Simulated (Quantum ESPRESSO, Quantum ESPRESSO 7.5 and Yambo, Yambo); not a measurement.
**WS2 (2H monolayer): Bethe-Salpeter spectra with Yambo**

Aim: the absorption spectrum of WS2 (2H monolayer) with electron-hole interaction, and what each part of the kernel does.

Main program and level: Quantum ESPRESSO 7.5 and Yambo 5.3.0; PBE and many-body steps on it, plane waves.

Most raw output is cut from this account.

## (1) The starting structure

The cell holds 3 atoms: 1 W and 2 S. Cell: a = 3.187 Å, b = 3.187 Å, c = 16.000 Å, α = 90.0°, β = 90.0°, γ = 120.0°. Vacuum lies along c.

The structure was relaxed with PBE. The runs that relaxed it are not among those shown. Spin-orbit coupling is left out unless a step names it.

## (2) Empty states on the mesh, 9×9×1 mesh, 79 bands

This step: Quantum ESPRESSO 7.5; DFT, PBE, plane waves, norm-conserving pseudopotentials.

The sums over transitions need many empty states on a uniform mesh; this step solves for them.

pw.in

```
&control
  calculation = 'nscf'
  prefix = 'x'
  outdir = 'o'
  pseudo_dir = 'pseudo'
/
&system
  ibrav = 0
  nat = 3
  ntyp = 2
  ecutwfc = 62.0
  nbnd = 79
  force_symmorphic = .true.
/
&electrons
  conv_thr = 1e-9
  electron_maxstep = 80
  diago_full_acc = .true.
  diago_thr_init = 5e-6
/
ATOMIC_SPECIES
  W 183.84 W.upf
  S 32.06 S.upf
CELL_PARAMETERS angstrom
  3.1870569639 0.0000000000 0.0000000000
  -1.5935284820 2.7600722941 0.0000000000
  0.0000000000 0.0000000000 16.0000000000
ATOMIC_POSITIONS crystal
  W 0.3333333333 0.6666666667 0.5000000000
  S 0.6666666667 0.3333333333 0.5982117567
  S 0.6666666667 0.3333333333 0.4017882433
K_POINTS automatic
  9 9 1 0 0 0
```

Started as:

```
> OMP_NUM_THREADS=1 mpirun -n 4 pw.x -nk 4 -in pw.in > pw.out
```

Elapsed: 19 s, on 4 MPI ranks of Arm Neoverse V1, shared host; peak memory 0.47 GiB; 76 s of CPU time.

This step gave:

* gap: 1.811 eV
* k of the valence top: 0.3333, 0.3333, 0
* k of the conduction bottom: 0.3333, 0.3333, 0
* least direct gap: 1.811 eV
* k points computed: 12
* lowest point of the top converged band, above the valence top: 32.10 eV

On this mesh the gap is 1.811 eV.

The density comes from a self-consistent run that is not shown.

## (3) Conversion and set-up

This step: Yambo 5.3.0; conversion and set-up on PBE, plane waves, norm-conserving pseudopotentials.

The states are converted to the many-body program's format and the q mesh is built.

Started as:

```
> (cd o/x.save; p2y > p2y.log; mv SAVE ../..); yambo > setup.log
```

## (4) Screening and self-energy, 9×9×1 mesh, 79 bands, screening to 129.3 eV

Now the one-shot GW correction: screening in the RPA, then the self-energy of the levels asked for.

This step: G0W0 on PBE, plane waves, norm-conserving pseudopotentials.

gw1.in

```
HF_and_locXC
gw0
dyson
ppa
em1d
rim_cut
rim_w
RandQpts= 3000000
RandGvec= 100 RL
CUTGeo= "slab z"
RandGvecW= 9 RL
EXXRLvcs= 62 Ry
VXCRLvcs= 248 Ry
Chimod= "HARTREE"
% BndsRnXp
 1 | 79 |
%
NGsBlkXp= 9.5 Ry
% LongDrXp
 1 | 1 | 0 |
%
% GbndRnge
 1 | 79 |
%
DysSolver= "n"
ExtendOut
PPAPntXp= 27.21138 eV
% QPkrange
 1 | 12 | 10 | 17 |
%
```

Started as:

```
> OMP_NUM_THREADS=1 mpirun -n 4 yambo -F gw1.in -J gw1 -C gw1 > gw1.log
```

Numbers from this step:

```yaml
g0w0_gap_on_the_mesh: 2.887 eV
starting_gap_on_the_mesh: 1.811 eV
k_of_the_valence_top: 0.3333, 0.3333, 0
k_of_the_conduction_bottom: 0.3333, 0.3333, 0
least_direct_g0w0_gap_on_the_computed_points: 2.887 eV
```

The gap on the mesh goes from 1.81 eV to 2.89 eV, a correction of +1.08 eV.

The gap opens by 1.076 eV; the next steps shift the empty bands rigidly by 1.076 eV.

## (5) Excitons

Light makes an electron and a hole together. The Bethe-Salpeter equation adds their screened attraction and their exchange, in a window of bands around the gap.

This step: Bethe-Salpeter equation on PBE with a scissors shift, plane waves, norm-conserving pseudopotentials.

bse2.in

```
optics
bss
bse
em1s
dipoles
rim_cut
rim_w
RandQpts= 3000000
RandGvec= 100 RL
CUTGeo= "slab z"
RandGvecW= 9 RL
Chimod= "HARTREE"
BSKmod= "SEX"
BSEmod= "resonant"
BSSmod= "d"
BSENGexx= 30 Ry
BSENGBlk= 6 Ry
% BSEQptR
 1 | 1 |
%
% BSEBands
 8 | 20 |
%
% BEnRange
 0 | 8 | eV
%
% BDmRange
 0.1 | 0.1 | eV
%
BEnSteps= 161
% BLongDir
 1 | 0 | 0 |
%
% BndsRnXs
 1 | 43 |
%
NGsBlkXs= 6 Ry
% LongDrXs
 1 | 1 | 0 |
%
% KfnQP_E
 1.076 | 1.0 | 1.0 |
%
WRbsWF
```

Started as:

```
> OMP_NUM_THREADS=1 mpirun -n 4 yambo -F bse2.in -J bse2 -C bse2 > bse2.log
```

This step gave:

* transitions in the window: 3402
* direct gap of the transition levels: 2.887 eV
* lowest state: 2.167 eV
* first strong exciton (over a fiftieth of the strongest listed): 2.167 eV
* binding of the lowest state below the direct gap: 0.7201 eV

The lowest state lies at 2.167 eV, 0.720 eV under the direct gap.

Lines within 3 meV are set at the lowest of them, and the highest group, which the list may cut short, is left out. Lines of the exciton spectrum (strongest = 100):

| position (eV) | lines merged | strength, relative |
| --- | --- | --- |
| 2.167 | 2 | 32 |
| 2.945 | 2 | 6.1 |
| 2.992 | 2 | 0.0 |
| 3.010 | 2 | 100 |
| 3.024 | 2 | 12 |
| 3.046 | 3 | 1.7 |
| 3.053 | 1 | 0.0 |
| 3.087 | 2 | 0.3 |
| 3.105 | 3 | 0.1 |
| 3.109 | 1 | 0.0 |
| 3.115 | 3 | 0.2 |

The Im polarisability of the sheet has structure finer than the step of the table below, so its rows give means over 0.25 eV, whole bins alone (the curve runs from 0 to 8 eV). Peaks (eV: height): BSE 2.150: 12.0, 3.000: 44.7, 3.300: 27.0, 4.250: 22.8, 4.850: 17.4; no electron-hole interaction 3.800: 29.0, 4.100: 27.1, 4.350: 22.1, 5.200: 15.3, 5.650: 18.6, 6.700: 14.3, 7.750: 10.4.

Sheet polarisability (bohr); field along x; broadening 0.1 eV; transition window only. Limits: finite bands, cutoff and mesh; no spin-orbit coupling; exciton not shown settled in the k mesh. Im polarisability of the sheet against photon energy; means over each step:

| photon energy (eV) | BSE | no electron-hole interaction |
| --- | --- | --- |
| 0.25 | 0.181 | 0.104 |
| 0.50 | 0.216 | 0.118 |
| 0.75 | 0.264 | 0.136 |
| 1.00 | 0.334 | 0.158 |
| 1.25 | 0.446 | 0.187 |
| 1.50 | 0.657 | 0.227 |
| 1.75 | 1.21 | 0.286 |
| 2.00 | 4.70 | 0.381 |
| 2.25 | 7.93 | 0.565 |
| 2.50 | 3.50 | 1.10 |
| 2.75 | 8.58 | 4.77 |
| 3.00 | 33.3 | 5.77 |
| 3.25 | 23.8 | 2.39 |
| 3.50 | 17.7 | 4.82 |
| 3.75 | 13.2 | 20.7 |
| 4.00 | 12.0 | 22.3 |
| 4.25 | 19.6 | 21.1 |
| 4.50 | 13.3 | 12.6 |
| 4.75 | 13.0 | 10.3 |
| 5.00 | 12.6 | 14.0 |
| 5.25 | 9.33 | 13.0 |
| 5.50 | 7.87 | 11.3 |
| 5.75 | 9.39 | 15.1 |
| 6.00 | 7.84 | 11.2 |
| 6.25 | 6.38 | 9.76 |
| 6.50 | 5.44 | 10.9 |
| 6.75 | 8.12 | 11.5 |
| 7.00 | 8.33 | 7.51 |
| 7.25 | 5.87 | 6.19 |
| 7.50 | 5.80 | 9.11 |
| 7.75 | 4.14 | 9.45 |

## (6) Levels from G0W0

This step: Bethe-Salpeter equation on PBE with G0W0 levels, plane waves, norm-conserving pseudopotentials.

bse3.in, as its differences from bse2.in of step 5:

```diff
@@ -21,6 +21,6 @@
 % BSEBands
- 8 | 20 |
+ 10 | 17 |
 %
 % BEnRange
- 0 | 8 | eV
+ 0 | 6 | eV
 %
@@ -29,3 +29,3 @@
 %
-BEnSteps= 161
+BEnSteps= 121
 % BLongDir
@@ -40,5 +40,3 @@
 %
-% KfnQP_E
- 1.076 | 1.0 | 1.0 |
-%
+KfnQPdb= "E < ./gw1/ndb.QP"
 WRbsWF
```

Started as:

```
> OMP_NUM_THREADS=1 mpirun -n 4 yambo -F bse3.in -J bse3,bse2_W -C bse3 > bse3.log
```

This step gave:

- transitions in the window: 1296
- direct gap of the transition levels: 2.887 eV
- lowest state: 2.168 eV
- first strong exciton (over a fiftieth of the strongest listed): 2.168 eV
- binding of the lowest state below the direct gap: 0.7192 eV

The lowest state lies at 2.168 eV, 0.719 eV under the direct gap.

The Im polarisability of the sheet has structure finer than the step of the table below, so its rows give means over 0.25 eV, whole bins alone (the curve runs from 0 to 6 eV). Peaks (eV: height): BSE 2.150: 11.3, 2.800: 21.9, 3.100: 33.9, 3.800: 13.3, 4.850: 25.8, 5.500: 16.0; no electron-hole interaction 2.900: 10.2, 3.900: 32.0, 5.650: 19.1.

Sheet polarisability (bohr); field along x; broadening 0.1 eV; transition window only. Limits: finite bands, cutoff and mesh; no spin-orbit coupling; exciton not shown settled in the k mesh. Im polarisability of the sheet against photon energy; means over each step:

| photon energy (eV) | BSE | no electron-hole interaction |
| --- | --- | --- |
| 0.25 | 0.162 | 0.0939 |
| 0.50 | 0.195 | 0.107 |
| 0.75 | 0.240 | 0.124 |
| 1.00 | 0.308 | 0.145 |
| 1.25 | 0.416 | 0.173 |
| 1.50 | 0.620 | 0.213 |
| 1.75 | 1.16 | 0.271 |
| 2.00 | 4.43 | 0.366 |
| 2.25 | 7.74 | 0.552 |
| 2.50 | 5.02 | 1.09 |
| 2.75 | 16.9 | 4.77 |
| 3.00 | 24.3 | 5.88 |
| 3.25 | 21.2 | 2.93 |
| 3.50 | 8.04 | 9.01 |
| 3.75 | 10.8 | 19.9 |
| 4.00 | 9.26 | 24.4 |
| 4.25 | 7.10 | 10.2 |
| 4.50 | 8.64 | 10.2 |
| 4.75 | 19.7 | 8.55 |
| 5.00 | 13.0 | 6.46 |
| 5.25 | 8.71 | 7.42 |
| 5.50 | 13.6 | 12.7 |
| 5.75 | 6.91 | 13.8 |

## (7) Triplet (no exchange term)

This step: Bethe-Salpeter equation on PBE with a scissors shift, plane waves, norm-conserving pseudopotentials.

bse4.in, as its differences from bse3.in of step 6:

```diff
@@ -15,3 +15,3 @@
 BSSmod= "d"
-BSENGexx= 30 Ry
+BSENGexx= 1 RL
 BSENGBlk= 6 Ry
@@ -40,3 +40,5 @@
 %
-KfnQPdb= "E < ./gw1/ndb.QP"
+% KfnQP_E
+ 1.076 | 1.0 | 1.0 |
+%
 WRbsWF
```

Started as:

```
> OMP_NUM_THREADS=1 mpirun -n 4 yambo -F bse4.in -J bse4,bse2_W -C bse4 > bse4.log
```

The lowest triplet lies at 2.141 eV; without spin-orbit coupling triplets are dark, so no spectrum is read.

## (8) Beyond Tamm-Dancoff

bse5.in, as its differences from bse4.in of step 7:

```diff
@@ -13,5 +13,5 @@
 BSKmod= "SEX"
-BSEmod= "resonant"
+BSEmod= "coupling"
 BSSmod= "d"
-BSENGexx= 1 RL
+BSENGexx= 30 Ry
 BSENGBlk= 6 Ry
```

Started as:

```
> OMP_NUM_THREADS=1 mpirun -n 4 yambo -F bse5.in -J bse5,bse2_W -C bse5 > bse5.log
```

Numbers from this step:

```
transitions in the window                                      : 1296
direct gap of the transition levels                            : 2.887 eV
lowest state                                                   : 2.166 eV
first strong exciton (over a fiftieth of the strongest listed) : 2.166 eV
binding of the lowest state below the direct gap               : 0.7210 eV
```

The lowest state lies at 2.166 eV, 0.721 eV under the direct gap.

## (9) Finite momentum (q 2)

bse6.in, as its differences from bse5.in of step 8:

```diff
@@ -13,3 +13,3 @@
 BSKmod= "SEX"
-BSEmod= "coupling"
+BSEmod= "resonant"
 BSSmod= "d"
@@ -18,6 +18,6 @@
 % BSEQptR
- 1 | 1 |
+ 2 | 2 |
 %
 % BSEBands
- 10 | 17 |
+ 11 | 17 |
 %
```

Started as:

```
> OMP_NUM_THREADS=1 mpirun -n 4 yambo -F bse6.in -J bse6,bse2_W -C bse6 > bse6.log
```

This step gave:

```
transitions in the window                                      : 972
lowest state                                                   : 2.533 eV
first strong exciton (over a fiftieth of the strongest listed) : 2.573 eV
```

The lowest state lies at 2.533 eV.

## (10) Finite momentum (q 3)

bse7.in, as its differences from bse6.in of step 9:

```diff
@@ -18,3 +18,3 @@
 % BSEQptR
- 2 | 2 |
+ 3 | 3 |
 %
```

Started as:

```
> OMP_NUM_THREADS=1 mpirun -n 4 yambo -F bse7.in -J bse7,bse2_W -C bse7 > bse7.log
```

This step gave:

* transitions in the window: 972
* lowest state: 2.579 eV
* first strong exciton (over a fiftieth of the strongest listed): 2.579 eV

The lowest state lies at 2.579 eV.

## (11) RPA with local fields (no direct term)

bse8.in

```
optics
bss
bse
em1s
dipoles
rim_cut
rim_w
RandQpts= 3000000
RandGvec= 100 RL
CUTGeo= "slab z"
RandGvecW= 9 RL
Chimod= "HARTREE"
BSKmod= "HARTREE"
BSEmod= "resonant"
BSSmod= "h"
BSENGexx= 30 Ry
BSENGBlk= 6 Ry
% BSEQptR
 1 | 1 |
%
% BSEBands
 8 | 20 |
%
% BEnRange
 0 | 8 | eV
%
% BDmRange
 0.1 | 0.1 | eV
%
BEnSteps= 161
% BLongDir
 1 | 0 | 0 |
%
% BndsRnXs
 1 | 43 |
%
NGsBlkXs= 6 Ry
% LongDrXs
 1 | 1 | 0 |
%
% KfnQP_E
 1.076 | 1.0 | 1.0 |
%
BSHayTrs= -0.02
```

Started as:

```
> OMP_NUM_THREADS=1 mpirun -n 4 yambo -F bse8.in -J bse8,bse2_W -C bse8 > bse8.log
```

This step gave:

```
transitions in the window           : 3402
direct gap of the transition levels : 2.887 eV
```

## (12) Solver that the build lacks

bse9.in

```
optics
bss
bse
em1s
dipoles
rim_cut
rim_w
RandQpts= 3000000
RandGvec= 100 RL
CUTGeo= "slab z"
RandGvecW= 9 RL
Chimod= "HARTREE"
BSKmod= "SEX"
BSEmod= "resonant"
BSSmod= "s"
BSENGexx= 30 Ry
BSENGBlk= 6 Ry
% BSEQptR
 1 | 1 |
%
% BSEBands
 11 | 17 |
%
% BEnRange
 0 | 6 | eV
%
% BDmRange
 0.1 | 0.1 | eV
%
BEnSteps= 121
% BLongDir
 1 | 0 | 0 |
%
% BndsRnXs
 1 | 43 |
%
NGsBlkXs= 6 Ry
% LongDrXs
 1 | 1 | 0 |
%
% KfnQP_E
 1.076 | 1.0 | 1.0 |
%
WRbsWF
```

Started as:

```
> OMP_NUM_THREADS=1 mpirun -n 4 yambo -F bse9.in -J bse9,bse2_W -C bse9 > bse9.log
```

The run ended normally, though the input holds a fault or crude settings.

The fault put into this input: solver that the build lacks.

## (13) Empty states on the mesh, 12×12×1 mesh, 29 bands

This step: Quantum ESPRESSO 7.5; DFT, PBE, plane waves, norm-conserving pseudopotentials.

Edit pw.in of step 2 so:

```diff
@@ -11,3 +11,3 @@
   ecutwfc = 62.0
-  nbnd = 79
+  nbnd = 29
   force_symmorphic = .true.
@@ -32,2 +32,2 @@
 K_POINTS automatic
-  9 9 1 0 0 0
+  12 12 1 0 0 0
```

Started as:

```
> OMP_NUM_THREADS=1 mpirun -n 4 pw.x -nk 4 -in pw.in > pw.out
```

It took 9 s on 4 MPI ranks; peak memory 0.34 GiB.

This step gave:

| Property | Result |
| --- | --- |
| gap | 1.811 eV |
| k of the valence top | 0.3333, 0.3333, 0 |
| k of the conduction bottom | 0.3333, 0.3333, 0 |
| least direct gap | 1.811 eV |
| k points computed | 19 |
| lowest point of the top converged band, above the valence top | 12.30 eV |

On this mesh the gap is 1.811 eV.

## (14) Conversion and set-up

This step: Yambo 5.3.0; conversion and set-up on PBE, plane waves, norm-conserving pseudopotentials.

Started as:

```
> (cd o/x.save; p2y > p2y.log; mv SAVE ../..); yambo > setup.log
```

## (15) k mesh (12×12×1)

This step: Bethe-Salpeter equation on PBE with a scissors shift, plane waves, norm-conserving pseudopotentials.

bse10.in

```
optics
bss
bse
em1s
dipoles
rim_cut
rim_w
RandQpts= 3000000
RandGvec= 100 RL
CUTGeo= "slab z"
RandGvecW= 9 RL
Chimod= "HARTREE"
BSKmod= "SEX"
BSEmod= "resonant"
BSSmod= "d"
BSENGexx= 30 Ry
BSENGBlk= 4 Ry
% BSEQptR
 1 | 1 |
%
% BSEBands
 8 | 17 |
%
% BEnRange
 0 | 7 | eV
%
% BDmRange
 0.1 | 0.1 | eV
%
BEnSteps= 141
% BLongDir
 1 | 0 | 0 |
%
% BndsRnXs
 1 | 29 |
%
NGsBlkXs= 4 Ry
% LongDrXs
 1 | 1 | 0 |
%
% KfnQP_E
 1.076 | 1.0 | 1.0 |
%
WRbsWF
```

Started as:

```
> OMP_NUM_THREADS=1 mpirun -n 4 yambo -F bse10.in -J bse10 -C bse10 > bse10.log
```

This step gave:

```yaml
transitions_in_the_window: 3456
direct_gap_of_the_transition_levels: 2.887 eV
lowest_state: 2.255 eV
first_strong_exciton_over_a_fiftieth_of_the_strongest_listed: 2.255 eV
binding_of_the_lowest_state_below_the_direct_gap: 0.6319 eV
```

The lowest state lies at 2.255 eV, 0.632 eV under the direct gap.

The window of bands is narrower than in the first exciton run, so this row is not like for like with it.

(Part 1 of 2 ends here.)

[Paths, hosts, dates, memory and timing lines, banners, echoed tables and standing remarks are left out of the program output.]

[Logs are printed without paths, hosts, clocks, repeated set-up lines and the standing remarks that a program may print on its own settings, such as how far it seeks lower states.]

[Runs of the session that timed out or met a known fault of the program may be left out.]

[Hosts, paths, dates, database ids (printed as entryN), source tags and the programs' standing remarks are cut or masked in the printed files.]
